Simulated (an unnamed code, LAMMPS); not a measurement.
# N in place of O at several sites of glassy 45P2O5-55ZnO (mol %) (85 atoms), part 3 of 4

At which site of glassy 45P2O5-55ZnO (mol %) (85 atoms) does N in place of O cost least, and what about the site decides it?

unnamed code; Kohn-Sham DFT, PBE, PAW (set soft_2), plane waves.

The cell: 18 P, 11 Zn and 56 O. The quench rate of 500 K/ps far exceeds what a furnace or splat quench reaches. The network of bonds at the start is that of the classical potential that made the cell. Sampling is at Γ alone, for a cell whose shortest periodic width is 11 Å.

So far. Step 3 (Relaxation): The relaxation converged after 27 steps, 9.09 eV below its start, with a largest force component of 0.032 eV/Å. Step 5 (N on a site of O, site O46): The relaxation was stopped at its limit after 32 steps, 2.77 eV below its start, with a largest force component of 0.36 eV/Å.

### 6. N on a site of O, site O59

The site has 3 bonded neighbours (Zn2P) at 1.87 Å on average. 

Contents of input.yaml:

```yaml
crystal:
  lattice:
    - [10.56003, 0.0, 0.0]
    - [0.0, 10.56003, 0.0]
    - [0.0, 0.0, 10.56003]
  atoms:
    [... atom lines 1 to 55 left out ...]
    - { symbol: O, position: [0.87447, 0.26103, 0.50312] }
    - { symbol: O, position: [0.59117, 0.82059, 0.61287] }
    - { symbol: O, position: [0.15105, 0.01906, 0.90914] }
    - { symbol: "N", position: [0.62585, 0.65564, 0.88549], spin: 0.6 }
    - { symbol: O, position: [0.31895, 0.18677, 0.11747] }
    - { symbol: O, position: [0.95912, 0.65159, 0.90766] }
    - { symbol: O, position: [0.13973, 0.70861, 0.76116] }
    [... atom lines 63 to 85 left out ...]
magnetization:
  spin_polarized: true
kpoints:
  mp_grid: { grid: [1, 1, 1] }
hamiltonian:
  xc: pbe
scf:
  occupations: { method: fermi_dirac, width: 0.025 }
  lower_state_search: "off"
output:
  forces: true
  eigenvalues: true
relax:
  f_tol: 0.05
  max_steps: 90
```

Command:

```console
$ dft run input.yaml --threads 4 --pin off --max-ram 8192MiB --backend cpu --events-out ev --progress --plain --runs-dir out
```

Numbers of over 12 decimals in the logs are rounded to 6 here.

Log:

```text
[...]
Crystal: 85 atoms, lattice volume = 1177.594 Å³
Basis set: ecut = 420 eV, 22983 PW (Γ), exchange–correlation on 144×144×144 points (8 copies of the dense FFT grid, shifted against one another)
Bands: 365, of which v1, the nominal top of the filled ones, is band 279 counted from 1 (278 counted from 0)
Symmetry: 1 space group operations
[...]
k-points: 1
[...]
Starting moments: Σ|m| = 2.4 μB on 4 of 85 sites
[...]
SCF iter   1: F=—  HF=-81781.241032 eV  |F-HF|=—  |Δ(HF+E_count)|=         —  Δρ=6.58e-2 (↑5.82e-2 ↓6.58e-2)  dr2=1.81e2  dr2_m=1.70e0  M=0.017 μB ∫|m|=0.253 μB  β_m=0.30  ethr=3.10e-3  ⟨swp⟩=7.0  Hψ=3645  notcnv=0  defer=45
[...]
SCF iter   3: F=—  HF=-81728.197919 eV  |F-HF|=—  |Δ(HF+E_count)|=    1.19e1  Δρ=2.06e-2 (↑1.66e-2 ↓2.06e-2)  dr2=1.10e1  dr2_m=5.85e-1  M=0.994 μB ∫|m|=1.038 μB  β_m=0.30  ethr=3.10e-3  ⟨swp⟩=3.0  Hψ=1374  notcnv=0  defer=164
[...]
SCF iter   8: F=—  HF=-81725.080090 eV  |F-HF|=—  |Δ(HF+E_count)|=   1.42e-2  Δρ=1.77e-3 (↑1.77e-3 ↓1.64e-3)  dr2=1.15e-2  dr2_m=2.90e-2  M=0.984 μB ∫|m|=1.051 μB  β_m=0.30  ethr=3.60e-5  ⟨swp⟩=4.5  Hψ=1188  notcnv=0  defer=164
[...]
SCF iter  13: F=-81725.106706 eV  HF=-81725.106718 eV  |F-HF|=1.21e-5  |Δ(HF+E_count)|=   1.12e-5  Δρ=2.34e-5 (↑2.14e-5 ↓2.34e-5)  dr2=3.33e-5  dr2_m=5.20e-7  M=0.995 μB ∫|m|=1.102 μB  ethr=1.12e-8  ⟨swp⟩=17.0  Hψ=5542  notcnv=0
SCF 1 converged in 13 iterations: F = -81725.106706 eV  dr2 = 3.33e-5
[...]
relax step   1: F+E_penalty+E_count = -81725.10670603 eV  Δ(F+E_penalty+E_count) = +0.000e0 eV  max|allowed force component| = 2.154e0 eV/Å  Δτ_max = 0.0000 Å  (13 SCF iters, dr2 threshold 6.25e-5 eV, accepted)
[... from here on, the SCF cycles and remarks between the steps are left out ...]
relax step   2: F+E_penalty+E_count = -81725.20205147 eV  Δ(F+E_penalty+E_count) = -9.535e-2 eV  max|allowed force component| = 1.317e0 eV/Å  Δτ_max = 0.0307 Å  (5 SCF iters, dr2 threshold 1.00e-4 eV, accepted)
relax step   3: F+E_penalty+E_count = -81725.29500245 eV  Δ(F+E_penalty+E_count) = -9.295e-2 eV  max|allowed force component| = 2.077e-1 eV/Å  Δτ_max = 0.0673 Å  (6 SCF iters, dr2 threshold 1.00e-4 eV, accepted)
relax step   4: F+E_penalty+E_count = -81725.24592215 eV  Δ(F+E_penalty+E_count) = +4.908e-2 eV  max|allowed force component| = 1.001e0 eV/Å  Δτ_max = 0.2000 Å  (9 SCF iters, dr2 threshold 2.69e-6 eV, rejected (line search))
relax step   5: F+E_penalty+E_count = -81725.33640716 eV  Δ(F+E_penalty+E_count) = -4.140e-2 eV  max|allowed force component| = 2.126e-1 eV/Å  Δτ_max = 0.0971 Å  (11 SCF iters, accepted)
relax step   6: F+E_penalty+E_count = -81725.34247071 eV  Δ(F+E_penalty+E_count) = -6.064e-3 eV  max|allowed force component| = 1.893e-1 eV/Å  Δτ_max = 0.0358 Å  (7 SCF iters, dr2 threshold 2.83e-6 eV, accepted)
relax step   7: F+E_penalty+E_count = -81725.34988864 eV  Δ(F+E_penalty+E_count) = -7.418e-3 eV  max|allowed force component| = 1.088e-1 eV/Å  Δτ_max = 0.0355 Å  (5 SCF iters, dr2 threshold 2.84e-5 eV, accepted)
relax step   8: F+E_penalty+E_count = -81725.35879470 eV  Δ(F+E_penalty+E_count) = -8.906e-3 eV  max|allowed force component| = 1.237e-1 eV/Å  Δτ_max = 0.0712 Å  (7 SCF iters, dr2 threshold 3.91e-6 eV, accepted)
relax step   9: F+E_penalty+E_count = -81725.36585171 eV  Δ(F+E_penalty+E_count) = -7.057e-3 eV  max|allowed force component| = 2.364e-1 eV/Å  Δτ_max = 0.0804 Å  (7 SCF iters, dr2 threshold 5.06e-6 eV, accepted)
relax step  10: F+E_penalty+E_count = -81725.38776941 eV  Δ(F+E_penalty+E_count) = -2.192e-2 eV  max|allowed force component| = 2.990e-1 eV/Å  Δτ_max = 0.2000 Å  (8 SCF iters, dr2 threshold 5.59e-5 eV, accepted)
relax step  11: F+E_penalty+E_count = -81725.40533496 eV  Δ(F+E_penalty+E_count) = -1.757e-2 eV  max|allowed force component| = 1.937e-1 eV/Å  Δτ_max = 0.0788 Å  (9 SCF iters, dr2 threshold 8.94e-5 eV, accepted)
relax step  12: F+E_penalty+E_count = -81725.42011277 eV  Δ(F+E_penalty+E_count) = -1.478e-2 eV  max|allowed force component| = 1.611e-1 eV/Å  Δτ_max = 0.0546 Å  (8 SCF iters, dr2 threshold 1.57e-5 eV, accepted)
relax step  13: F+E_penalty+E_count = -81725.43597919 eV  Δ(F+E_penalty+E_count) = -1.587e-2 eV  max|allowed force component| = 3.038e-1 eV/Å  Δτ_max = 0.1276 Å  (12 SCF iters, dr2 threshold 1.09e-5 eV, accepted)
relax step  14: F+E_penalty+E_count = -81725.44528912 eV  Δ(F+E_penalty+E_count) = -9.310e-3 eV  max|allowed force component| = 3.074e-1 eV/Å  Δτ_max = 0.0494 Å  (10 SCF iters, dr2 threshold 6.38e-5 eV, accepted)
relax step  15: F+E_penalty+E_count = -81725.45987368 eV  Δ(F+E_penalty+E_count) = -1.458e-2 eV  max|allowed force component| = 1.484e-1 eV/Å  Δτ_max = 0.0340 Å  (8 SCF iters, dr2 threshold 9.45e-5 eV, accepted)
relax step  16: F+E_penalty+E_count = -81725.45952111 eV  Δ(F+E_penalty+E_count) = +3.526e-4 eV  max|allowed force component| = 4.328e-1 eV/Å  Δτ_max = 0.2000 Å  (10 SCF iters, dr2 threshold 5.13e-6 eV, rejected (line search))
relax step  17: F+E_penalty+E_count = -81725.48418884 eV  Δ(F+E_penalty+E_count) = -2.432e-2 eV  max|allowed force component| = 1.233e-1 eV/Å  Δτ_max = 0.0963 Å  (17 SCF iters, accepted)
relax step  18: F+E_penalty+E_count = -81725.50094416 eV  Δ(F+E_penalty+E_count) = -1.676e-2 eV  max|allowed force component| = 9.246e-2 eV/Å  Δτ_max = 0.1000 Å  (9 SCF iters, dr2 threshold 3.55e-6 eV, accepted)
relax step  19: F+E_penalty+E_count = -81725.51244727 eV  Δ(F+E_penalty+E_count) = -1.150e-2 eV  max|allowed force component| = 3.534e-1 eV/Å  Δτ_max = 0.1474 Å  (10 SCF iters, dr2 threshold 4.80e-6 eV, accepted)
relax step  20: F+E_penalty+E_count = -81725.39431586 eV  Δ(F+E_penalty+E_count) = +1.181e-1 eV  max|allowed force component| = 6.047e-1 eV/Å  Δτ_max = 0.2000 Å  (7 SCF iters, dr2 threshold 7.02e-5 eV, rejected (line search))
relax step  21: F+E_penalty+E_count = -81725.53725470 eV  Δ(F+E_penalty+E_count) = -2.481e-2 eV  max|allowed force component| = 8.856e-2 eV/Å  Δτ_max = 0.0975 Å  (14 SCF iters, accepted)
relax step  22: F+E_penalty+E_count = -81725.54116417 eV  Δ(F+E_penalty+E_count) = -3.909e-3 eV  max|allowed force component| = 1.042e-1 eV/Å  Δτ_max = 0.0590 Å  (9 SCF iters, accepted)
relax step  23: F+E_penalty+E_count = -81725.52150180 eV  Δ(F+E_penalty+E_count) = +1.966e-2 eV  max|allowed force component| = 2.512e-1 eV/Å  Δτ_max = 0.1500 Å  (12 SCF iters, rejected (line search))
relax step  24: F+E_penalty+E_count = -81725.55078398 eV  Δ(F+E_penalty+E_count) = -9.620e-3 eV  max|allowed force component| = 6.440e-2 eV/Å  Δτ_max = 0.0731 Å  (11 SCF iters, accepted)
relax step  25: F+E_penalty+E_count = -81725.55186702 eV  Δ(F+E_penalty+E_count) = -1.083e-3 eV  max|allowed force component| = 3.898e-2 eV/Å  Δτ_max = 0.0339 Å  (9 SCF iters, accepted)
SCF converged after 9 iterations
Magnetization: 0.9912 μB (278.9956 up, 278.0044 down)
Absolute magnetization: 1.1076 μB (∫|ρ↑−ρ↓|, with the PAW one-centre terms)
[...]
Per-site moments (μB) at R_I (Å): [(2.1136435379950813e-5, 0.612058), (2.0723150802555788e-6, 0.611190), (-1.2767005229112107e-5, 0.611946), (1.7138084857078646e-6, 0.609279), (-0.000104603, [...]
Free energy (F): -81725.551867 eV
[...]
Internal energy: -81725.549176 eV  (E = F + TS)
E sigma→0 (E₀):  -81725.550522 eV
Entropy (-TS):   -0.002691 eV (-0.032 meV/atom)
Fermi energy:    3.507874 eV
[...]
Σ components = -81725.551867   (vs F -81725.551867, Δ=0.00e0)
--- Forces (eV/Å), atoms counted from 1 ---
  atom   1  P      0.02312381     0.01652366     0.00585627
  atom   2  P      0.00599228     0.01977019    -0.00380806
  atom   3  P     -0.02912433    -0.00084528    -0.00063924
  atom   4  P     -0.01730431    -0.00742741    -0.01496389
[...]
atom  85  O     -0.00323673     0.01104688    -0.00276270
  max |Σ_I F_I| component: 5.80e-5 eV/Å
--- Band table (eV) ---
[...]
--- Relaxed structure (25 steps of the walk, 21 accepted, 0 SCFs on fresh bases) ---
  F+E_penalty+E_count = -81725.55186702 eV   max|allowed force component| = 3.898e-2 eV/Å
  atoms:
    - { symbol: P, position: [0.630150, 0.921495, 0.508670] }
    - { symbol: P, position: [0.352261, 0.318602, 0.426797] }
    - { symbol: P, position: [0.739385, 0.891801, 0.247958] }
    - { symbol: P, position: [0.409207, 0.136579, 0.214115] }
[...]
- { symbol: O, position: [0.326610, 0.153018, 0.748441] }
```

Wall time 9.7 min (4 threads of AMD EPYC 7R13 (Zen 3), shared host); peak memory 2.6 GiB; 37 min of CPU time.

The relaxation converged after 25 steps, 0.445 eV below its start, with a largest force component of 0.039 eV/Å.

### 7. N on a site of O, site O68

The site has 2 bonded neighbours (ZnP) at 1.75 Å on average. 

input.yaml, the sections that differ from step 6:

```yaml
crystal:
  lattice:
    - [10.56003, 0.0, 0.0]
    - [0.0, 10.56003, 0.0]
    - [0.0, 0.0, 10.56003]
  atoms:
    [... atom lines 1 to 64 left out ...]
    - { symbol: O, position: [0.3031, 0.64507, 0.59242] }
    - { symbol: O, position: [0.37744, 0.78841, 0.36906] }
    - { symbol: O, position: [0.22895, 0.56523, 0.23759] }
    - { symbol: "N", position: [0.0815, 0.46397, 0.39785], spin: 0.6 }
    - { symbol: O, position: [0.72504, 0.56789, 0.08623] }
    - { symbol: O, position: [0.47996, 0.98556, 0.47567] }
    - { symbol: O, position: [0.99372, 0.59757, 0.22574] }
    [... atom lines 72 to 85 left out ...]
# magnetization, kpoints, hamiltonian, scf, output, relax: as in step 6
```

Log:

```text
[...]
Pseudopotentials: kind: paw
Pseudopotential: P, paw, valence charge 5, recommended cutoff 420 eV (normal), P.paw
Pseudopotential: Zn, paw, valence charge 12, recommended cutoff 420 eV (normal), Zn.paw
Pseudopotential: O, paw, valence charge 6, recommended cutoff 420 eV (normal), O.paw
Pseudopotential: N, paw, valence charge 5, recommended cutoff 420 eV (normal), N.paw
[... 5 lines on functional and potentials left out ...]
Crystal: 85 atoms, lattice volume = 1177.594 Å³
Basis set: ecut = 420 eV, 22983 PW (Γ), exchange–correlation on 144×144×144 points (8 copies of the dense FFT grid, shifted against one another)
Bands: 365, of which v1, the nominal top of the filled ones, is band 279 counted from 1 (278 counted from 0)
Symmetry: 1 space group operations
Space group: P1 (ITA 1), of the structure as read, at distance tolerance 1.1e-4 Å
Magnetic group: BNS 1.1 (UNI 1), of the structure as read, at distance tolerance 1.1e-4 Å
k-points: 1
[... 9 lines on functional and potentials left out ...]
Initial density: superposition of atomic densities (chi_scale 0.1, normalization cell, long waves 14 % of neutral atoms (reshape's long-wave potential 1.14 eV rms, cloud 1.88 Å wide))
Starting moments: Σ|m| = 1.8 μB on 3 of 85 sites
Initial wavefunctions: pseudopotential atomic-orbital guess
[...]
SCF iter   1: F=—  HF=-81780.223370 eV  |F-HF|=—  |Δ(HF+E_count)|=         —  Δρ=6.39e-2 (↑5.89e-2 ↓6.39e-2)  dr2=1.81e2  dr2_m=9.77e-1  M=-0.002 μB ∫|m|=0.265 μB  β_m=0.30  ethr=3.10e-3  ⟨swp⟩=7.5  Hψ=3565  notcnv=0  defer=44
preconditioner: auto → Resta (q_TF=auto, 2.408 Å⁻¹)  ε∞=3.3  [insulator: Δε(μ)=2.488 eV  Ē_g=16.781 eV  σ=0.025 eV  W_gap=0.62  n_scr=256 (ndim 8)  ℏωp=25.5 eV  f_vac=0.141  D(μ)=27.26/eV (n_scr^D=170)  ε∞_Penn≈3.3]
spin=Collinear: Resta preconditioning applied to the charge; magnetization (m = ρ↑ − ρ↓) channel mixes plain (no charge-response kernel on spin).
SCF iter   2: F=—  HF=-81739.077362 eV  |F-HF|=—  |Δ(HF+E_count)|=    4.11e1  Δρ=3.34e-2 (↑3.10e-2 ↓3.34e-2)  dr2=5.11e1  dr2_m=4.24e-1  M=0.433 μB ∫|m|=0.555 μB  β_m=0.30  ethr=3.10e-3  ⟨swp⟩=3.0  Hψ=1379  notcnv=0  defer=164
preconditioner: auto → Kerker (q_TF=auto, 2.408 Å⁻¹)  [metal: Δε(μ)=0.042 eV  Ē_g=16.045 eV  σ=0.025 eV  W_gap=0.40  n_scr=256 (ndim 8)  ℏωp=25.5 eV  f_vac=0.149  D(μ)=18.28/eV (n_scr^D=80)]
spin=Collinear: Kerker preconditioning applied to the charge; magnetization (m = ρ↑ − ρ↓) channel mixes plain (no charge-response kernel on spin).
SCF iter   3: F=—  HF=-81727.564469 eV  |F-HF|=—  |Δ(HF+E_count)|=    1.15e1  Δρ=1.88e-2 (↑1.55e-2 ↓1.88e-2)  dr2=9.96e0  dr2_m=3.89e-1  M=1.000 μB ∫|m|=1.048 μB  β_m=0.30  ethr=3.10e-3  ⟨swp⟩=4.0  Hψ=1308  notcnv=0  defer=162
[...]
relax step   2: F+E_penalty+E_count = -81724.84744750 eV  Δ(F+E_penalty+E_count) = -1.475e-1 eV  max|allowed force component| = 2.384e0 eV/Å  Δτ_max = 0.0370 Å  (6 SCF iters, dr2 threshold 1.00e-4 eV, accepted)
relax step   5: F+E_penalty+E_count = -81725.00889467 eV  Δ(F+E_penalty+E_count) = -2.167e-2 eV  max|allowed force component| = 4.288e-1 eV/Å  Δτ_max = 0.0420 Å  (6 SCF iters, dr2 threshold 2.44e-5 eV, accepted)
relax step  10: F+E_penalty+E_count = -81725.30722950 eV  Δ(F+E_penalty+E_count) = -3.312e-2 eV  max|allowed force component| = 1.449e-1 eV/Å  Δτ_max = 0.0499 Å  (6 SCF iters, dr2 threshold 1.00e-4 eV, accepted)
relax step  15: F+E_penalty+E_count = -81725.41088403 eV  Δ(F+E_penalty+E_count) = -5.753e-3 eV  max|allowed force component| = 1.536e-1 eV/Å  Δτ_max = 0.0266 Å  (9 SCF iters, accepted)
relax step  20: F+E_penalty+E_count = -81725.45959953 eV  Δ(F+E_penalty+E_count) = -1.897e-2 eV  max|allowed force component| = 1.860e-1 eV/Å  Δτ_max = 0.1463 Å  (9 SCF iters, dr2 threshold 4.92e-6 eV, accepted)
relax step  25: F+E_penalty+E_count = -81725.75821081 eV  Δ(F+E_penalty+E_count) = -9.564e-2 eV  max|allowed force component| = 3.409e-1 eV/Å  Δτ_max = 0.2000 Å  (7 SCF iters, dr2 threshold 1.00e-4 eV, accepted)
relax step  27: F+E_penalty+E_count = -81725.82233852 eV  Δ(F+E_penalty+E_count) = -3.838e-2 eV  max|allowed force component| = 3.259e-1 eV/Å  Δτ_max = 0.2000 Å  (8 SCF iters, dr2 threshold 1.28e-5 eV, accepted)
Step cancelled. What follows is not a result of the run: it is the report of the last solve that finished, which converged after 8 SCF iterations.
Magnetization: 1.0000 μB (279.0000 up, 278.0000 down)
Absolute magnetization: 1.1143 μB (∫|ρ↑−ρ↓|, with the PAW one-centre terms)
Spin contamination: 0.0038 ħ² per cell (⟨S²⟩ above its minimum at these occupations)
Per-site moments (μB) at R_I (Å): [(5.034089952075648e-7, 0.610454), (8.16190110774565e-5, 0.613922), (-7.81906522257892e-6, 0.614300), (3.3951776385989528e-6, 0.608264), (9.47433439616671e-8, 0.607324), [...]
Free energy (F): -81725.822339 eV
Harris-Foulkes:  -81725.822345 eV  (|F-HF|=6.65e-6)
Internal energy: -81725.822338 eV  (E = F + TS)
E sigma→0 (E₀):  -81725.822339 eV
Entropy (-TS):   -0.000000 eV (-0.000 meV/atom)
Fermi energy:    3.799021 eV
--- Per-component energies (eV) ---
[...]
Σ components = -81725.822339   (vs F -81725.822339, Δ=0.00e0)
--- Forces (eV/Å), atoms counted from 1 ---
  atom   1  P      0.07696354    -0.04889489    -0.05422965
  atom   2  P      0.03292563     0.01186821     0.04849115
  atom   3  P      0.00481104    -0.09470361     0.03244296
  atom   4  P      0.07679931    -0.02281717     0.03130316
[...]
atom  85  O     -0.02530658    -0.06114660     0.01101914
  max |Σ_I F_I| component: 5.25e-4 eV/Å
--- Band table (eV) ---
  k-point 0 ↑: bands = ["-20.0338", "-19.5604", "-19.4059", "-19.1818", [... 349 levels ...], "12.8182", "12.8896", "12.9425", "13.0740", "13.0896", "13.1132", "13.1608", "13.2380", "13.2698", "13.3017", "13.3277", "13.3592"]
  k-point 0 ↓: bands = ["-20.0336", "-19.5602", "-19.4059", "-19.1815", [... 349 levels ...], "12.8212", "12.8961", "12.9523", "13.0795", "13.1073", "13.1186", "13.1821", "13.2472", "13.2786", "13.3176", "13.3523", "13.3639"]
End of that report.
Error: SIGTERM received: cancelled by the caller after 27 completed ionic steps
```

Wall time 9.3 min (4 threads); peak memory 2.6 GiB.

The relaxation was stopped at its limit after 27 steps, 1.12 eV below its start, with a largest force component of 0.33 eV/Å.

(Part 3 of 4 ends here.)

[Logs are printed without paths, hosts, clocks, repeated set-up lines and the standing remarks that a program may print on its own settings, such as how far it seeks lower states.]

[Hosts, paths, dates, database ids (printed as entryN), source tags and the programs' standing remarks are cut or masked in the printed files.]
